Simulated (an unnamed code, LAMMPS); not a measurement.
# Amorphous SnO2 (72 atoms): cost and accuracy of settings, part 2 of 3

Aim: see how far forces, energy, pressure and gap of amorphous SnO2 (72 atoms) move when the settings change, and what each change costs. A setting counts as converged where the r.m.s. difference of forces stays under 1 % of the r.m.s. force.

unnamed code; Kohn-Sham DFT, PBE, PAW (set soft_2), plane waves.

The cell: 24 Sn and 48 O. The quench rate of 50 K/ps is many orders above laboratory rates. The network of bonds at the start is that of the classical potential that made the cell. The Brillouin zone is sampled at Γ only, in a cell whose shortest periodic width is 10 Å.

So far. Step 3 (Plane-wave single point): The r.m.s. force component of 0.53 eV/Å and the pressure of 7.6 GPa set the scale for the differences below.

## 4. Functional HSE06

HSE06 mixes in a quarter of exact exchange at short range, which counters self-interaction, at a higher cost.

This step: Kohn-Sham DFT, HSE06, PAW (set soft_2), plane waves (unnamed code).

File input.yaml:

```yaml
crystal:
  lattice:
    - [9.85089, 0.0, 0.0]
    - [0.0, 9.85089, 0.0]
    - [0.0, 0.0, 9.85089]
  atoms:
    [... the 72 atom lines of step 3 ...]
kpoints:
  mp_grid: { grid: [1, 1, 1] }
hamiltonian:
  xc: hse06
scf:
  occupations: { method: fermi_dirac, width: 0.025 }
output:
  forces: true
  stress: true
  populations: true
  dos:
    method: { smearing: { sigma: 0.1 } }
    de: 0.1
    projected: { site_lists: { O: [O], Sn: [Sn] } }
  eigenvalues: true
```

Command:

```
$ dft run input.yaml --threads 4 --pin off --max-ram 8192MiB --backend cpu --events-out ev --progress --plain --runs-dir out
```

The log of the run:

```text
Warning: output.stress: scf.convergence.dr2_threshold = 1e-7 eV (the SCF's general default) is looser than the 1.6e-9 eV advised for a printed stress (1e-10 eV for each atom of the cell: 72, of which 16 are counted). What an SCF threshold leaves in a stress goes as its square root, and in the free energy as the threshold itself, and one threshold admits the most on a small cell: [...]
Warning: output.stress: scf.exx.energy_threshold = 1e-6 eV is looser than the 1.6e-7 eV advised for a stress under a hybrid functional (1e-8 eV for each atom of the cell: 72, of which 16 are counted). Every SCF of the exchange loop can meet its threshold on dr2 while the loop round them stops early: [...]
exact exchange: scf.exx.singularity resolves to wigner_seitz, which cuts the screened interaction at the faces of the exchange supercell's Wigner-Seitz cell, so that each pair interacts once, at the shortest of its separations (the periodic images that this leaves out come, [...]
[...]
Crystal: 72 atoms, lattice volume = 955.931 Å³
Basis set: ecut = 420 eV, 18805 PW (Γ), exchange–correlation on 144×144×144 points (8 copies of the dense FFT grid, shifted against one another)
Bands: 384, of which v1, the nominal top of the filled ones, is band 312 counted from 1 (311 counted from 0)
Symmetry: 1 space group operations
[...]
k-points: 1
[...]
SCF iter   1: F=—  HF=-171795.055234 eV  |F-HF|=—  |Δ(HF+E_count)|=         —  Δρ=3.85e-3  dr2=1.18e-1  ethr=1.77e-3  ⟨swp⟩=18.0  Hψ=1825  notcnv=0
[...]
iter 5 solved again at ethr=4.38e-8 eV; its pass at ethr=5.69e-7 eV (dr2=2.73e-4 eV) is discarded
SCF iter   5: F=—  HF=-171795.064908 eV  |F-HF|=—  |Δ(HF+E_count)|=   1.86e-4  Δρ=2.29e-4  dr2=3.51e-4  ethr=4.38e-8  ⟨swp⟩=6.0  Hψ=1653  notcnv=0  defer=3
eigensolver tolerance schedule calibrated: the retry pair's looser diagonalisation under-reported the residual by θ = 0.22 (0.20/decade); ethr = c·dr2/N_el runs at the constant in force after the calibration composes with the one it found (an armed cap, an earlier calibration), c = 2.5e-2
SCF iter   6: F=—  HF=-171795.065036 eV  |F-HF|=—  |Δ(HF+E_count)|=   1.28e-4  Δρ=9.43e-5  dr2=4.89e-5  ethr=1.42e-8  ⟨swp⟩=6.0  Hψ=916  notcnv=0  defer=2
[...]
SCF iter   8: F=-171795.065080 eV  HF=-171795.065081 eV  |F-HF|=9.67e-7  |Δ(HF+E_count)|=   8.15e-6  Δρ=2.00e-5  dr2=3.51e-6  ethr=6.70e-10  ⟨swp⟩=5.0  Hψ=923  notcnv=0  defer=2
SCF 1 stopped early in 8 iterations: F = -171795.065080 eV  dr2 = 3.51e-6
[...]
the semilocal start has a gap of 0.278 eV: under exact exchange another state, often on complex orbitals, can lie lower than the one that it leads to. A single point with scf.lower_state_search: full and scf.eigensolver.gamma_real: false can look for it
[...]
Exchange kernel: α = 0.2500, screened, ω = 0.2079 Å⁻¹, Wigner–Seitz truncation, v(0) = 898.3825 eV·Å³, q-mesh 1×1×1, nearest image of the exchange supercell L = 9.85 Å, pair-density grid 48×48×48, without the augmentation charges, whose exchange is taken in its separable form (sized by the pseudopotential files, [...]
Frozen-core exchange: fock
SCF iter   1: F=—  HF=-171884.703407 eV  |F-HF|=—  |Δ(HF+E_count)|=         —  Δρ=1.06e-2  dr2=8.98e-1  ethr=5.62e-9  ⟨swp⟩=20.0  Hψ=3016  notcnv=11
[...]
SCF iter   6: F=—  HF=-171884.741547 eV  |F-HF|=—  |Δ(HF+E_count)|=   1.58e-3  Δρ=3.23e-4  dr2=1.32e-3  ethr=5.62e-9  ⟨swp⟩=5.0  Hψ=1645  notcnv=0
SCF iter   7: F=-171884.741264 eV  HF=-171884.741278 eV  |F-HF|=1.42e-5  |Δ(HF+E_count)|=   2.69e-4  Δρ=5.79e-5  dr2=4.41e-5  ethr=5.62e-9  ⟨swp⟩=5.0  Hψ=1166  notcnv=0
SCF 2 stopped early in 7 iterations: F = -171884.741264 eV  dr2 = 4.41e-5
  Residual-converged pass: ⟨swp⟩=4.0  Hψ=1071  notcnv=0  max |occ|·‖R‖ = 4.3e-6 eV (tolerance 6.7e-6 eV)  dr2=4.40e-5  dr2_onsite=4.06e-6  max |Δocc| = 7.8e-23
[...]
hybrid outer 1: dexx = +3.546e-1 eV, tail = 1.07e-3 eV
[...]
Frozen-core exchange: fock
SCF iter   1: F=—  HF=-171884.733000 eV  |F-HF|=—  |Δ(HF+E_count)|=         —  Δρ=9.20e-5  dr2=7.90e-5  ethr=8.60e-7  ⟨swp⟩=20.0  Hψ=946  notcnv=1
[...]
SCF iter   6: F=—  HF=-171884.733021 eV  |F-HF|=—  |Δ(HF+E_count)|=   4.42e-8  Δρ=2.05e-6  dr2=4.70e-8  ethr=4.59e-12  ⟨swp⟩=7.0  Hψ=1121  notcnv=0  defer=2
SCF iter   7: F=-171884.733021 eV  HF=-171884.733021 eV  |F-HF|=1.57e-9  |Δ(HF+E_count)|=   1.02e-8  Δρ=4.87e-7  dr2=3.44e-9  ethr=1.72e-12  ⟨swp⟩=6.0  Hψ=838  notcnv=0  defer=1
SCF 3 converged in 7 iterations: F = -171884.733021 eV  dr2 = 3.44e-9
[...]
hybrid outer 2: dexx = +1.790e-5 eV, tail = 4.04e-7 eV, Δε = 3.48e-3 eV (about 9.56e-5 eV left of the loop's levels), ΔF = 9.10e-3 eV/Å (tail 1.17e-3)
[...]
Frozen-core exchange: fock
SCF iter   1: F=—  HF=-171884.733017 eV  |F-HF|=—  |Δ(HF+E_count)|=         —  Δρ=1.36e-6  dr2=1.89e-8  ethr=3.24e-10  ⟨swp⟩=20.0  Hψ=1162  notcnv=3
SCF iter   2: F=-171884.733017 eV  HF=-171884.733017 eV  |F-HF|=5.82e-10  |Δ(HF+E_count)|=   3.78e-9  Δρ=4.07e-7  dr2=3.67e-9  ethr=3.82e-12 (applied; sched 1.00e-12)  ⟨swp⟩=3.0  Hψ=908  notcnv=0
SCF 4 converged in 2 iterations: F = -171884.733017 eV  dr2 = 3.67e-9
[...]
hybrid SCF converged: 3 outer / 16 inner (+8 warm-up), last move |dexx| = 1.18e-8 eV, tail = 8.28e-9 eV
Stability not checked: this state was not tested for a lower state beside it, because the functional holds exact exchange (a hybrid, or Hartree-Fock), whose exchange loop this test does not read (fock_operator; see scf.lower_state_search)
Free energy (F): -171884.733017 eV
Frozen-core exchange: fock
[...]
Internal energy: -171884.733017 eV  (E = F + TS)
E sigma→0 (E₀):  -171884.733017 eV
Fermi energy:    7.987322 eV
[...]
Σ components = -171884.733017   (vs F -171884.733017, Δ=0.00e0)
--- Forces (eV/Å), atoms counted from 1 ---
  atom   1  Sn    -0.35612729    -0.65707159    -0.23382703
  atom   2  Sn    -0.14456333    -0.70193102    -0.24307126
  atom   3  Sn     0.00789367     0.65826582     0.04289105
  atom   4  Sn    -0.31983980     0.61453608    -0.04022609
[...]
atom  72  O      0.25143424     0.36196307     0.59710442
  max |Σ_I F_I| component: 2.48e-4 eV/Å
--- Stress (GPa, compression-positive) ---
       -1.992356       0.629092       1.299051
        0.629092      -0.873749      -0.424609
        1.299051      -0.424609       0.651101
  P = ⅓ Tr σ = -0.7383 GPa (-7.383 kbar)
--- Band table (eV) ---
[...]
--- Löwdin populations: 72 sites ---
  site symbol       q [e]
     0     Sn     12.1479
     1     Sn     12.1589
     2     Sn     12.1455
[...]
71      O      6.8075
  spilling = 0.005652 (of n_electrons = 624.000000)
```

The job ended after 4.8 min (4 threads of Arm Neoverse V2, shared host; peak memory 3.1 GiB; 18 min of CPU time).

The program notes that the gap was narrow in the semilocal warm-up, the exchange threshold is loose for the stress and the SCF threshold is loose for the stress.

Forces differ from the reference by 171 meV/Å r.m.s., 33 % of their size; the pressure by -8.3 GPa and the gap by +1.5 eV. It took 4.8 min and 24 cycles; the reference's time can't be set against it, since the two runs asked for unlike analyses.

Numbers from this run:

| Item | Value |
| --- | --- |
| free energy | -171884.7330 eV |
| free energy per atom | -2387.2880 eV/atom |
| SCF cycles | 24 |
| pressure | -0.7383 GPa |
| r.m.s. force component | 0.4793 eV/Å |
| longest force | 1.666 eV/Å |
| Fermi energy | 7.987 eV |
| gap (highest filled to lowest empty level) | 1.766 eV |
| spilling of the projection | 0.005652 |

Length of the force by element and coordination:

```
element  coordination  atoms  mean length of the force (eV/Å)  spread  least   most
      O           all     48                            0.666   0.267  0.228   1.30
      O             2     12                            0.841   0.252  0.418   1.30
      O             3     35                            0.612   0.248  0.228   1.20
      O             4      1                            0.483       0  0.483  0.483
     Sn           all     24                            0.962   0.332  0.387   1.67
     Sn             4      1                             1.48       0   1.48   1.48
     Sn             5      9                             1.08   0.418  0.387   1.67
     Sn             6     14                            0.849   0.189  0.425   1.15
```

Löwdin charges by element and coordination (they lack the spilled electrons, 0.049 e an atom on average):

```
element  coordination  atoms  mean charge (e)  spread   least    most
      O           all     48           -0.852  0.0215  -0.903  -0.807
      O             2     12            -0.88  0.0117  -0.903  -0.864
      O             3     35           -0.842  0.0146  -0.861  -0.807
      O             4      1           -0.866       0  -0.866  -0.866
     Sn           all     24             1.85   0.018    1.79    1.89
     Sn             4      1             1.87       0    1.87    1.87
     Sn             5      9             1.86  0.0158    1.84    1.89
     Sn             6     14             1.84  0.0174    1.79    1.86
```

Density of states as counts of states in windows of 1 eV (from the Fermi level), total and the larger projections:

```
from (eV)  to (eV)  total   O p  Sn p  Sn s
      -14      -10    0.0   0.0   0.0   0.0
      -10       -9   11.3   6.7   0.4   3.8
       -9       -8   14.9   9.0   0.6   4.4
       -8       -7   15.9  10.2   1.1   3.5
       -7       -6   19.5  14.2   3.3   1.2
       -6       -5   34.8  27.1   5.7   0.7
       -5       -4   39.8  33.0   4.7   0.5
       -4       -3   42.2  38.0   2.4   0.2
       -3       -2   61.3  58.3   1.1   0.2
       -2       -1   46.0  44.5   0.5   0.1
       -1        0    2.3   2.2   0.0   0.0
        0        1    1.8   0.2   0.1   1.1
        1        2    0.2   0.0   0.0   0.1
        2        3    0.3   0.1   0.1   0.1
        3        4    6.5   1.8   1.0   2.7
        4        5   13.1   3.7   1.8   5.7
```

Between -25 and -14 eV lie 336 more states.

The levels nearest the highest filled one (over half full), pooled over k-points and spins:

```
level less the highest filled one (eV)  occupation
                                -0.525           2
                                -0.493           2
                                -0.432           2
                                -0.259           2
                                -0.217           2
                                     0           2
                                  1.77           0
                                  3.94           0
                                  4.47           0
                                  4.81           0
                                  4.85           0
                                  5.03           0
```

## 5. Cutoff 600 eV

The basis is enlarged, to see how much basis error the reference still holds. It goes from 420 to 600 eV.

This step: Kohn-Sham DFT, PBE, PAW (set soft_2), plane waves (unnamed code).

input.yaml, the sections that differ from step 4:

```yaml
hamiltonian:
  xc: pbe
output:
  forces: true
  stress: true
  populations: true
  dos:
    method: { smearing: { sigma: 0.08 } }
    de: 0.1
    projected: { site_lists: { O: [O], Sn: [Sn] } }
  eigenvalues: true
basis:
  ecutwfc: "600 eV"
# crystal, kpoints, scf: as in step 4
```

The log of the run:

```text
[...]
Crystal: 72 atoms, lattice volume = 955.931 Å³
Basis set: ecut = 600 eV, 31919 PW (Γ), exchange–correlation on 160×160×160 points (8 copies of the dense FFT grid, shifted against one another)
Bands: 384, of which v1, the nominal top of the filled ones, is band 312 counted from 1 (311 counted from 0)
Symmetry: 1 space group operations
[...]
k-points: 1
[...]
SCF iter   1: F=—  HF=-171795.349388 eV  |F-HF|=—  |Δ(HF+E_count)|=         —  Δρ=3.96e-3  dr2=1.21e-1  ethr=1.77e-3  ⟨swp⟩=5.0  Hψ=1513  notcnv=0  defer=55
[...]
SCF iter  10: F=—  HF=-171795.346477 eV  |F-HF|=—  |Δ(HF+E_count)|=   2.50e-7  Δρ=3.63e-6  dr2=1.30e-7  ethr=9.10e-11  ⟨swp⟩=2.0  Hψ=472  notcnv=0  defer=64
SCF iter  11: F=-171795.346477 eV  HF=-171795.346477 eV  |F-HF|=1.91e-8  |Δ(HF+E_count)|=   6.11e-8  Δρ=1.52e-6  dr2=2.30e-8  ethr=1.60e-11  ⟨swp⟩=14.0  Hψ=1985  notcnv=0
SCF 1 converged in 11 iterations: F = -171795.346477 eV  dr2 = 2.30e-8
[...]
SCF converged after 11 iterations
Free energy (F): -171795.346477 eV
[...]
Internal energy: -171795.344014 eV  (E = F + TS)
E sigma→0 (E₀):  -171795.345246 eV
Entropy (-TS):   -0.002463 eV (-0.034 meV/atom)
Fermi energy:    8.423448 eV
[...]
Σ components = -171795.346477   (vs F -171795.346477, Δ=0.00e0)
--- Forces (eV/Å), atoms counted from 1 ---
  atom   1  Sn    -0.34506143    -0.59336609    -0.24357359
  atom   2  Sn    -0.15380211    -0.62676360    -0.33331901
  atom   3  Sn     0.09319720     0.38959508     0.08098680
  atom   4  Sn    -0.31024030     0.62240610    -0.09379977
[...]
atom  72  O      0.22692517     0.72286217     0.66947206
  max |Σ_I F_I| component: 2.34e-5 eV/Å
--- Stress (GPa, compression-positive) ---
        6.402905       0.393947       1.101218
        0.393947       7.361921      -0.657023
        1.101218      -0.657023       8.911973
  P = ⅓ Tr σ = 7.5589 GPa (75.589 kbar)
--- Band table (eV) ---
[...]
--- Löwdin populations: 72 sites ---
  site symbol       q [e]
     0     Sn     12.2562
     1     Sn     12.2663
     2     Sn     12.2643
[...]
71      O      6.7617
  spilling = 0.005302 (of n_electrons = 624.000000)
```

Elapsed: 25 s, on 4 threads; peak memory 1.9 GiB.

Forces differ from the reference by 1.7 meV/Å r.m.s., 0.32 % of their size, within a tolerance of 1 %; the energy by -5.7 meV/atom and the pressure by -0.045 GPa. It took 25 s and 11 cycles; the reference's time can't be set against it, since the two runs asked for unlike analyses.

## 6. Functional RPBE

This functional strengthens the gradient correction of exchange, which tends to weaken binding against PBE.

This step: Kohn-Sham DFT, RPBE, PAW (set soft_2), plane waves (unnamed code).

input.yaml, the sections that differ from step 5:

```yaml
hamiltonian:
  xc: rpbe
output:
  forces: true
  stress: true
  populations: true
  dos:
    method: { smearing: { sigma: 0.15 } }
    de: 0.1
    projected: { site_lists: { O: [O], Sn: [Sn] } }
  eigenvalues: true
# crystal, kpoints, scf: as in step 5
# basis: removed
```

The log of the run:

```text
[...]
Crystal: 72 atoms, lattice volume = 955.931 Å³
Basis set: ecut = 420 eV, 18805 PW (Γ), exchange–correlation on 144×144×144 points (8 copies of the dense FFT grid, shifted against one another)
Bands: 384, of which v1, the nominal top of the filled ones, is band 312 counted from 1 (311 counted from 0)
Symmetry: 1 space group operations
[...]
k-points: 1
[...]
SCF iter   1: F=—  HF=-172083.226936 eV  |F-HF|=—  |Δ(HF+E_count)|=         —  Δρ=6.44e-3  dr2=3.63e-1  ethr=1.77e-3  ⟨swp⟩=5.0  Hψ=1411  notcnv=0  defer=50
[...]
SCF iter   9: F=—  HF=-172083.165226 eV  |F-HF|=—  |Δ(HF+E_count)|=   3.85e-6  Δρ=1.03e-5  dr2=9.61e-7  ethr=4.59e-10  ⟨swp⟩=2.0  Hψ=513  notcnv=0  defer=64
SCF iter  10: F=-172083.165227 eV  HF=-172083.165227 eV  |F-HF|=1.45e-7  |Δ(HF+E_count)|=   7.87e-7  Δρ=2.77e-6  dr2=7.26e-8  ethr=1.60e-11  ⟨swp⟩=12.0  Hψ=2092  notcnv=0
SCF 1 converged in 10 iterations: F = -172083.165227 eV  dr2 = 7.26e-8
[...]
SCF converged after 10 iterations
Free energy (F): -172083.165227 eV
[...]
Internal energy: -172083.164289 eV  (E = F + TS)
E sigma→0 (E₀):  -172083.164758 eV
Entropy (-TS):   -0.000938 eV (-0.013 meV/atom)
Fermi energy:    8.638002 eV
[...]
Σ components = -172083.165227   (vs F -172083.165227, Δ=0.00e0)
--- Forces (eV/Å), atoms counted from 1 ---
  atom   1  Sn    -0.35178218    -0.60174341    -0.23291378
  atom   2  Sn    -0.15763341    -0.63512322    -0.32504888
  atom   3  Sn     0.09346318     0.36572567     0.06962849
  atom   4  Sn    -0.31832210     0.64021769    -0.09483453
[...]
atom  72  O      0.24551296     0.80813784     0.71556852
  max |Σ_I F_I| component: 9.83e-5 eV/Å
--- Stress (GPa, compression-positive) ---
       10.113449       0.343942       1.094692
        0.343942      11.074434      -0.720336
        1.094692      -0.720336      12.697743
  P = ⅓ Tr σ = 11.2952 GPa (112.952 kbar)
--- Band table (eV) ---
[...]
--- Löwdin populations: 72 sites ---
  site symbol       q [e]
     0     Sn     12.2313
     1     Sn     12.2432
     2     Sn     12.2381
[...]
71      O      6.7736
  spilling = 0.005282 (of n_electrons = 624.000000)
```

It took 16 s on 4 threads; peak memory 1.3 GiB.

Forces differ from the reference by 39 meV/Å r.m.s., 7.4 % of their size; the pressure by +3.7 GPa and the gap by +0.057 eV.

## 7. Dispersion D4

Semilocal functionals miss long-range dispersion, so a term for it is added. Such a term doesn't depend on the density, so the levels stay.

This step: Kohn-Sham DFT, PBE+D4, PAW (set soft_2), plane waves (unnamed code).

input.yaml, as its differences from that of step 6:

```diff
@@ -10,3 +10,4 @@
 hamiltonian:
-  xc: rpbe
+  xc: pbe
+  dispersion: d4
 scf:
```

The log of the run:

```text
[...]
Crystal: 72 atoms, lattice volume = 955.931 Å³
Basis set: ecut = 420 eV, 18805 PW (Γ), exchange–correlation on 144×144×144 points (8 copies of the dense FFT grid, shifted against one another)
Bands: 384, of which v1, the nominal top of the filled ones, is band 312 counted from 1 (311 counted from 0)
Symmetry: 1 space group operations
[...]
k-points: 1
[...]
SCF iter   1: F=—  HF=-171812.496584 eV  |F-HF|=—  |Δ(HF+E_count)|=         —  Δρ=3.86e-3  dr2=1.19e-1  ethr=1.77e-3  ⟨swp⟩=5.0  Hψ=1411  notcnv=0  defer=50
[...]
SCF iter  10: F=—  HF=-171812.486442 eV  |F-HF|=—  |Δ(HF+E_count)|=   2.46e-7  Δρ=3.58e-6  dr2=1.27e-7  ethr=9.69e-11  ⟨swp⟩=2.0  Hψ=490  notcnv=0  defer=64
SCF iter  11: F=-171812.486442 eV  HF=-171812.486442 eV  |F-HF|=1.83e-8  |Δ(HF+E_count)|=   6.40e-8  Δρ=1.50e-6  dr2=2.27e-8  ethr=1.60e-11  ⟨swp⟩=13.0  Hψ=1882  notcnv=0
SCF 1 converged in 11 iterations: F = -171812.486442 eV  dr2 = 2.27e-8
[...]
SCF converged after 11 iterations
Free energy (F): -171812.486442 eV
[...]
Internal energy: -171812.483938 eV  (E = F + TS)
E sigma→0 (E₀):  -171812.485190 eV
Entropy (-TS):   -0.002504 eV (-0.035 meV/atom)
Fermi energy:    8.423381 eV
[...]
Σ components = -171812.486442   (vs F -171812.486442, Δ=0.00e0)
--- Forces (eV/Å), atoms counted from 1 ---
  atom   1  Sn    -0.33372107    -0.58914195    -0.25188887
  atom   2  Sn    -0.17227400    -0.60504834    -0.33526665
  atom   3  Sn     0.10442034     0.41023183     0.08358428
  atom   4  Sn    -0.29307897     0.60757855    -0.10732839
[...]
atom  72  O      0.21616834     0.71797245     0.66791485
  max |Σ_I F_I| component: 3.33e-5 eV/Å
--- Stress (GPa, compression-positive) ---
        3.472810       0.408325       1.112018
        0.408325       4.461209      -0.657532
        1.112018      -0.657532       6.013539
  P = ⅓ Tr σ = 4.6492 GPa (46.492 kbar)
--- Band table (eV) ---
[...]
--- Löwdin populations: 72 sites ---
  site symbol       q [e]
     0     Sn     12.2557
     1     Sn     12.2658
     2     Sn     12.2638
[...]
71      O      6.7623
  spilling = 0.005275 (of n_electrons = 624.000000)
```

It took 17 s on 4 threads; peak memory 1.3 GiB.

Forces differ from the reference by 11 meV/Å r.m.s., 2.0 % of their size; the pressure by -3.0 GPa.

(Part 2 of 3 ends here.)

[Logs are printed without paths, hosts, clocks, repeated set-up lines and the standing remarks that a program may print on its own settings, such as how far it seeks lower states.]

[Hosts, paths, dates, database ids (printed as entryN), source tags and the programs' standing remarks are cut or masked in the printed files.]
